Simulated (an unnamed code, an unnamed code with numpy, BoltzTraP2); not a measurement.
# AlBAs2 (invented, CuAu-ordered zincblende type): band edges, effective masses and transport, part 2 of 2

How do electrons and holes move in AlBAs2 (invented, CuAu-ordered zincblende type)? Find the band edges, their curvature and the transport coefficients against doping.

unnamed code; DFT LDA, scalar-relativistic, plane waves, PAW.

So far, gap on the ground-state mesh (eV): step 2 (a first look on a coarse mesh) 0.658; step 3 (relaxing cell and atoms) 0.550; step 4 (relaxing cell and atoms, k-mesh 10×10×8, smearing width 0.02 eV) 0.546; step 9 (k-mesh 10×10×8, smearing width 0.01 eV, other band count) 0.546.

## Step 10: Transport from the interpolated bands

The bands are interpolated by star functions and summed on a fine mesh. With rigid bands and one relaxation time τ, the Seebeck coefficient is free of τ and the conductivities scale with it.

This step: DFT LDA, scalar-relativistic, plane waves, PAW (unnamed code with numpy post-processing).

Numbers from this step:

```yaml
hole_density_of_states_mass_at_300_k: 0.975 m_e, all valleys
electron_density_of_states_mass_at_300_k: 1.34 m_e, all valleys; rough where light
gap_used: 0.5328 eV
```

Rigid bands, constant relaxation time; rows that the mesh does not resolve are left out; y agrees with x. Transport, by row, the first 40 of 48 rows:

```csv
T (K),"doping (cm^-3, + holes)",mu - E_VBM (eV),S x (uV/K),S z (uV/K),sigma/tau x (1/(Ω m s)),sigma/tau z (1/(Ω m s)),kappa_e/tau x (W/(m K s)),kappa_e/tau z (W/(m K s)),S² sigma/tau x (W/(m K² s)),S² sigma/tau z (W/(m K² s)),"R_H, B along z (cm³/C)",Lorenz number (1e-8 V²/K²),conductivity mass (m_e),minority/majority carriers,mean S with tau ~ 1/DOS (uV/K)
300,-1.00e21,0.7711,-53.8,-43.7,4.92e19,5.10e19,3.59e14,3.62e14,1.42e11,9.74e10,-0.00328,2.41,0.566,2.70e-15,-27.6
300,-3.00e20,0.6396,-87.9,-91.3,1.50e19,1.69e19,1.02e14,1.07e14,1.16e11,1.40e11,-0.0164,2.22,0.541,1.40e-12,-61.2
300,-1.00e20,0.5772,-149.6,-158.5,5.63e18,5.90e18,3.35e13,3.57e13,1.26e11,1.48e11,-0.0559,1.99,0.493,4.90e-11,-105.5
300,-3.00e19,0.5324,-238.7,-245.3,1.79e18,1.84e18,9.97e12,1.09e13,1.02e11,1.11e11,-0.193,1.89,0.467,9.10e-10,-181.5
300,-1.00e19,0.4998,-328.4,-333.6,6.09e17,6.23e17,3.32e12,3.65e12,6.57e10,6.93e10,-0.583,1.86,0.459,9.70e-9,-266.2
300,-3.00e18,0.4671,-430.3,-434.9,1.84e17,1.88e17,9.95e11,1.10e12,3.41e10,3.56e10,-1.95,1.85,0.456,1.10e-7,-366.1
300,-1.00e18,0.4383,-524.4,-528.9,6.15e16,6.29e16,3.32e11,3.66e11,1.69e10,1.76e10,-5.85,1.85,0.455,1.00e-6,-459.6
300,-1.00e17,0.3785,-722.3,-726.7,6.15e15,6.29e15,3.45e10,3.76e10,3.21e9,3.32e9,-58.5,1.91,0.455,1.10e-4,-657
300,1.00e17,0.1418,693,663.9,8.62e15,6.58e15,4.96e10,3.58e10,4.14e9,2.90e9,28.6,1.89,0.355,1.10e-4,635.7
300,1.00e18,0.0819,494.9,466.1,8.64e16,6.57e16,4.88e11,3.49e11,2.12e10,1.43e10,2.84,1.85,0.354,1.00e-6,437.6
300,3.00e18,0.0526,400.5,372.2,2.61e17,1.96e17,1.47e12,1.05e12,4.18e10,2.72e10,0.933,1.86,0.353,1.10e-7,343.5
300,1.00e19,0.0184,297.8,271.3,8.84e17,6.48e17,5.04e12,3.54e12,7.84e10,4.77e10,0.266,1.88,0.35,8.90e-9,242
300,3.00e19,-0.0184,207,185,2.75e18,1.89e18,1.59e13,1.08e13,1.18e11,6.47e10,0.0781,1.92,0.343,7.10e-10,155
300,1.00e20,-0.0761,117.5,106.4,9.54e18,5.81e18,5.83e13,3.63e13,1.32e11,6.58e10,0.0186,2.05,0.34,2.30e-11,77.7
300,3.00e20,-0.1659,59.6,57,2.69e19,1.52e19,1.84e14,1.04e14,9.53e10,4.93e10,0.00543,2.28,0.368,2.40e-13,29.2
300,1.00e21,-0.3386,31,31.4,7.12e19,3.95e19,5.22e14,2.87e14,6.82e10,3.90e10,0.00171,2.44,0.465,9.00e-17,8.5
600,-1.00e21,0.7602,-102,-85.6,5.04e19,5.01e19,7.21e14,6.68e14,5.24e11,3.67e11,-0.00333,2.33,0.56,2.70e-8,-57.6
600,-3.00e20,0.6188,-163.4,-156.2,1.50e19,1.62e19,2.05e14,1.93e14,4.01e11,3.96e11,-0.0144,2.17,0.548,1.40e-6,-114.6
600,-1.00e20,0.5365,-240.4,-238.7,5.21e18,5.59e18,6.67e13,6.31e13,3.01e11,3.19e11,-0.0485,2.05,0.528,2.10e-5,-186
600,-3.00e19,0.4649,-336.6,-336.8,1.60e18,1.70e18,2.05e13,1.93e13,1.81e11,1.93e11,-0.168,2.05,0.517,2.80e-4,-278.1
600,-1.00e19,0.4055,-423.9,-426.6,5.40e17,5.73e17,9.06e12,7.83e12,9.71e10,1.04e11,-0.503,2.62,0.512,0.0026,-361.6
600,-3.00e18,0.3436,-471.2,-495.3,1.74e17,1.81e17,9.89e12,6.89e12,3.86e10,4.45e10,-1.47,8.4,0.493,0.028,-385.8
600,-1.00e18,0.2954,-304.5,-411.7,8.55e16,8.23e16,1.69e13,1.17e13,7.93e9,1.40e10,-1.98,29.9,-,0.18,-158.3
600,-1.00e17,0.256,88.6,-87.8,7.32e16,5.96e16,1.94e13,1.56e13,5.74e8,4.59e8,-0.116,44.1,-,0.82,210.4
600,1.00e17,0.2461,190.5,20.5,7.68e16,5.96e16,1.86e13,1.56e13,2.79e9,25000000,0.43,41.2,-,0.82,284.9
600,1.00e18,0.2066,432.1,344.7,1.22e17,8.22e16,1.25e13,1.17e13,2.27e10,9.77e9,1.15,18.7,-,0.18,425.9
600,3.00e18,0.1581,458.7,428.4,2.83e17,1.81e17,7.79e12,6.81e12,5.95e10,3.32e10,0.626,4.99,0.349,0.028,409.4
600,1.00e19,0.0952,377.3,360.2,9.07e17,5.70e17,1.12e13,7.63e12,1.29e11,7.40e10,0.201,2.1,0.356,0.0025,320.2
600,3.00e19,0.0331,286.3,272,2.72e18,1.68e18,2.99e13,1.88e13,2.23e11,1.24e11,0.0652,1.85,0.357,2.60e-4,229.8
600,1.00e20,-0.0473,189.1,179.4,9.00e18,5.32e18,1.02e14,6.14e13,3.22e11,1.71e11,0.0181,1.9,0.362,1.60e-5,136.3
600,3.00e20,-0.1495,113.6,109.6,2.55e19,1.44e19,3.18e14,1.82e14,3.29e11,1.73e11,0.00563,2.09,0.388,7.50e-7,65.3
600,1.00e21,-0.3278,64.1,62,7.03e19,3.88e19,1.02e15,5.41e14,2.89e11,1.49e11,0.00166,2.39,0.471,7.10e-9,19.5
900,-1.00e21,0.7413,-143.1,-123.3,5.17e19,4.88e19,1.08e15,9.43e14,1.06e12,7.42e11,-0.00328,2.27,0.555,9.10e-6,-86.4
900,-3.00e20,0.583,-219.7,-204.1,1.53e19,1.56e19,3.21e14,2.79e14,7.37e11,6.50e11,-0.013,2.22,0.55,2.30e-4,-157.3
900,-1.00e20,0.4776,-299.3,-288.7,5.18e18,5.34e18,1.27e14,1.04e14,4.64e11,4.45e11,-0.0414,2.53,0.54,0.0027,-232.1
900,-3.00e19,0.3792,-350.6,-360.8,1.68e18,1.71e18,1.09e14,7.26e13,2.07e11,2.23e11,-0.122,6.36,-,0.031,-263.7
900,-1.00e19,0.3065,-225.7,-309.2,8.55e17,7.94e17,1.68e14,1.10e14,4.35e10,7.59e10,-0.154,19.8,-,0.2,-99.6
900,-3.00e18,0.2638,-18.3,-155.1,7.37e17,6.04e17,1.90e14,1.37e14,2.47e8,1.45e10,-0.051,27.7,-,0.58,91.5
900,-1.00e18,0.2499,57.5,-84.6,7.46e17,5.82e17,1.88e14,1.41e14,2.47e9,4.17e9,-0.00482,27.7,-,0.83,148.5
900,-1.00e17,0.2435,90.9,-50.9,7.58e17,5.78e17,1.85e14,1.42e14,6.25e9,1.50e9,0.0151,27.2,-,0.98,171.7
```

Mean of the diagonal. Seebeck coefficient against p-type doping:

```csv
p-type doping (cm^-3),300 K (μV/K),600 K (μV/K),900 K (μV/K)
1.0e17,683,134,50.9
1.0e18,485,403,83.3
3.0e18,391,449,148
1.0e19,289,372,280
3.0e19,200,282,311
1.0e20,114,186,236
3.0e20,58.7,112,158
1.0e21,31.1,63.4,96.9
```

The density of states has structure finer than the step of the table below, so its rows give means over 0.1 eV, whole bins alone (the curve runs from -1.5 to 2.02 eV). Peaks (eV: height): -1.28: 1.43, -1.18: 1.41, -1.00: 1.54, -0.92: 1.49, -0.84: 1.57, -0.72: 1.52, 1.96: 2.30.

Density of states against energy, zero at the valence-band maximum; means over each step:

```csv
energy (eV),density of states (states/eV/cell)
-1.4,1.23
-1.3,1.20
-1.2,1.18
-1.1,1.23
-1.0,1.27
-0.9,1.28
-0.8,1.31
-0.7,1.43
-0.6,0.934
-0.5,0.604
-0.4,0.455
-0.3,0.332
-0.2,0.229
-0.1,0.139
0.0,0.0326
0.1,0
0.2,0
0.3,0
0.4,0
0.5,0.0127
0.6,0.214
0.7,0.362
0.8,0.514
0.9,0.667
1.0,0.830
1.1,1.01
1.2,1.27
1.3,1.40
1.4,1.53
1.5,1.68
1.6,1.85
1.7,2.02
1.8,2.10
1.9,2.10
```

The hot, lightly doped rows show conduction by both carriers. Its onset is set by the gap, which a semilocal level does not get right.

Settings: bands on 16×16×12 points, 1980 star functions (5 a point), sums on 96×96×63; no shift of the gap.

The thermal density-of-states mass of electrons, 1.3 mₑ, differs from 1.1 mₑ from the curvature and the valley count: further valleys within a few kT add their states.

## Step 11: BoltzTraP2

BoltzTraP2 reads the same dense bands, as an independent check.

This step: DFT LDA, scalar-relativistic, plane waves, PAW; rigid bands, constant relaxation time (BoltzTraP2 26.3.1).

Launch:

```bash
> btp2 -vv -n 2 interpolate -m 5 -e -0.1 -E 0.1 boltztrap.boltztrap
> btp2 -vv -n 2 integrate interpolation.bt2 250:800:250
```

Wall time 4.3 s (2 threads of Arm Neoverse V2, shared host); peak memory 0.51 GiB.

Resolved: 1.6 or more steps of the interpolation mesh to the thermal or Fermi wavevector, and some 400 points in the thermal shell; interpolated between the rows of .condtens and .halltens to the stated doping; y agrees with x. Transport, by row:

```csv
T (K),"doping (cm^-3, + holes)",mu - E_VBM (eV),S x (uV/K),S z (uV/K),sigma/tau x (1/(Ω m s)),sigma/tau z (1/(Ω m s)),kappa_e/tau x (W/(m K s)),kappa_e/tau z (W/(m K s)),"R_H xyz, B along z (cm³/C)",resolved by the mesh
250,-1.00e21,0.7727,-45.7,-35.7,4.94e19,5.07e19,2.97e14,3.07e14,-0.0033,no
250,-3.00e20,0.6417,-71.9,-76.7,1.50e19,1.68e19,8.55e13,9.47e13,-0.0163,no
250,-1.00e20,0.5819,-129.9,-143.5,5.78e18,5.82e18,2.87e13,3.05e13,-0.056,no
250,-3.00e19,0.5408,-215.1,-221.4,1.86e18,1.83e18,8.66e12,9.40e12,-0.197,no
250,-1.00e19,0.5124,-302.7,-310.8,6.36e17,6.20e17,2.91e12,2.99e12,-0.598,no
250,-1.00e18,0.4605,-497.3,-508.4,6.44e16,6.19e16,2.92e11,2.87e11,-6,no
250,1.00e18,0.0641,534.3,439.4,5.72e16,6.86e16,2.78e11,2.86e11,0.316,no
250,1.00e19,0.0095,330.5,241.4,6.49e17,6.88e17,3.03e12,3.11e12,0.0445,no
250,3.00e19,-0.0242,227.5,158.8,2.40e18,1.98e18,1.03e13,9.75e12,0.0291,no
250,1.00e20,-0.0795,106.5,82.9,1.10e19,5.81e18,4.27e13,3.37e13,0.0188,no
250,3.00e20,-0.1664,26.7,38.1,2.26e19,1.63e19,1.69e14,7.96e13,0.00717,no
250,1.00e21,-0.3396,6.5,53.1,6.84e19,3.70e19,4.55e14,2.46e14,0.00188,no
500,-1.00e21,0.765,-87,-72,5.01e19,5.04e19,6.00e14,5.76e14,-0.00331,no
500,-3.00e20,0.6278,-140.2,-137.4,1.50e19,1.65e19,1.71e14,1.64e14,-0.0152,no
500,-1.00e20,0.5526,-213.3,-217.7,5.30e18,5.66e18,5.50e13,5.35e13,-0.0511,yes
500,-3.00e19,0.4903,-308.4,-314.7,1.64e18,1.72e18,1.63e13,1.60e13,-0.178,yes
500,-1.00e19,0.4399,-400.1,-406.9,5.54e17,5.78e17,5.59e12,5.44e12,-0.54,yes
500,-1.00e18,0.3401,-553.5,-574.4,5.84e16,6.02e16,2.36e12,1.78e12,-4.96,yes
500,1.00e18,0.1682,549.2,503.5,8.83e16,6.27e16,1.87e12,1.74e12,1.48,no
500,1.00e19,0.0669,369,335,8.74e17,5.98e17,6.89e12,5.57e12,0.162,no
500,3.00e19,0.0132,271.6,245.4,2.72e18,1.76e18,2.16e13,1.64e13,0.0561,no
500,1.00e20,-0.0592,164.1,157.6,9.45e18,5.48e18,8.40e13,5.41e13,0.0186,no
500,3.00e20,-0.1565,96.9,91.3,2.48e19,1.47e19,2.98e14,1.56e14,0.00574,no
500,1.00e21,-0.3325,44.7,54.5,7.06e19,3.89e19,8.81e14,4.60e14,0.00181,no
750,-1.00e21,0.7521,-123.7,-105.2,5.12e19,4.95e19,9.01e14,8.11e14,-0.0033,yes
750,-3.00e20,0.6029,-193.8,-182,1.51e19,1.59e19,2.61e14,2.34e14,-0.0137,no
750,-1.00e20,0.5092,-273.9,-267.4,5.16e18,5.45e18,8.86e13,7.83e13,-0.0451,yes
750,-3.00e19,0.4234,-364,-362.7,1.59e18,1.66e18,3.74e13,3.00e13,-0.152,yes
750,-1.00e19,0.3523,-392,-416.1,5.82e17,5.96e17,4.23e13,2.84e13,-0.384,yes
750,-1.00e18,0.2625,0.1,-151.5,2.80e17,2.33e17,7.32e13,5.52e13,-0.171,no
750,1.00e18,0.231,215.2,74.1,3.15e17,2.32e17,6.57e13,5.53e13,0.128,no
750,1.00e19,0.1406,381.3,346.9,9.28e17,5.81e17,3.27e13,2.83e13,0.152,yes
750,3.00e19,0.0672,313.2,296.3,2.64e18,1.60e18,4.21e13,2.91e13,0.0573,yes
750,1.00e20,-0.026,215.2,206.5,8.72e18,5.08e18,1.26e14,7.47e13,0.0178,yes
750,3.00e20,-0.1369,138.9,132.3,2.44e19,1.39e19,3.93e14,2.15e14,0.00568,no
750,1.00e21,-0.3196,79.7,77.9,6.98e19,3.81e19,1.28e15,6.46e14,0.00166,yes
```

## Step 12: Summary of results

```yaml
gap: 0.533 eV, indirect
valence_band_maximum: Γ
conduction_band_minimum: Γ–M at 0.85
electron_masses_m: 0.333, 0.354, 0.666
electron_valleys: 4
hole_masses_along_100_from_the_top_branch_down_m: 4.3, 0.0939
hole_masses_along_001_from_the_top_branch_down_m: 0.383, 0.383
seebeck_coefficient_at_300_k_n_type_1e19_cm_minus3_x_y_z: -328, -328, -334 µV/K
seebeck_coefficient_at_300_k_p_type_1e19_cm_minus3_x_y_z: 298, 298, 271 µV/K
```

What this shows: AlBAs2 (invented, CuAu-ordered zincblende type) has an indirect gap of 0.53 eV at this level, from Γ to Γ–M at 0.85, with conductivity masses of 0.41 mₑ (from the curvature) for electrons and 0.35 mₑ (thermal average) for holes. The conduction valley is anisotropic: its heaviest mass is 2 times its lightest. A second conduction valley lies only 0.014 eV higher, about kT at 300 K or less and within the error of the functional, so it shares the electrons and the place of the minimum is not settled. The valence top is 2-fold degenerate, so holes have several branches whose masses depend on direction. At 1e20 cm⁻³ and 300 K the power factor over τ is larger for electrons, by a factor of 1.2; equal relaxation times are assumed, which favours heavy bands. At low doping and high temperature, carriers excited across this gap cut the Seebeck coefficient and raise the Lorenz number. Between 1e17 and 1e18 cm⁻³ the Seebeck coefficient of holes falls by 198 µV/K, the (k/e) ln 10 = 198 µV/K a decade of a non-degenerate gas. The Lorenz number goes from 1.89 there (1.86 for one parabolic band at constant τ) to 2.44 at 1e21 cm⁻³, near the degenerate limit of 2.44, in 1e-8 V²/K². Semilocal functionals usually give gaps that are too small, and light masses that are too light along with them. Spin–orbit coupling is left out, which can shift and split bands of the heavier elements. The structure was built on a prototype and is not known to exist; its stability against other structures was not tested.

[Launcher and loader lines and one remark on files are left out of these logs.]

[Logs are printed without paths, hosts, clocks, repeated set-up lines and the standing remarks that a program may print on its own settings, such as how far it seeks lower states.]

[Hosts, paths, dates, database ids (printed as entryN), source tags and the programs' standing remarks are cut or masked in the printed files.]
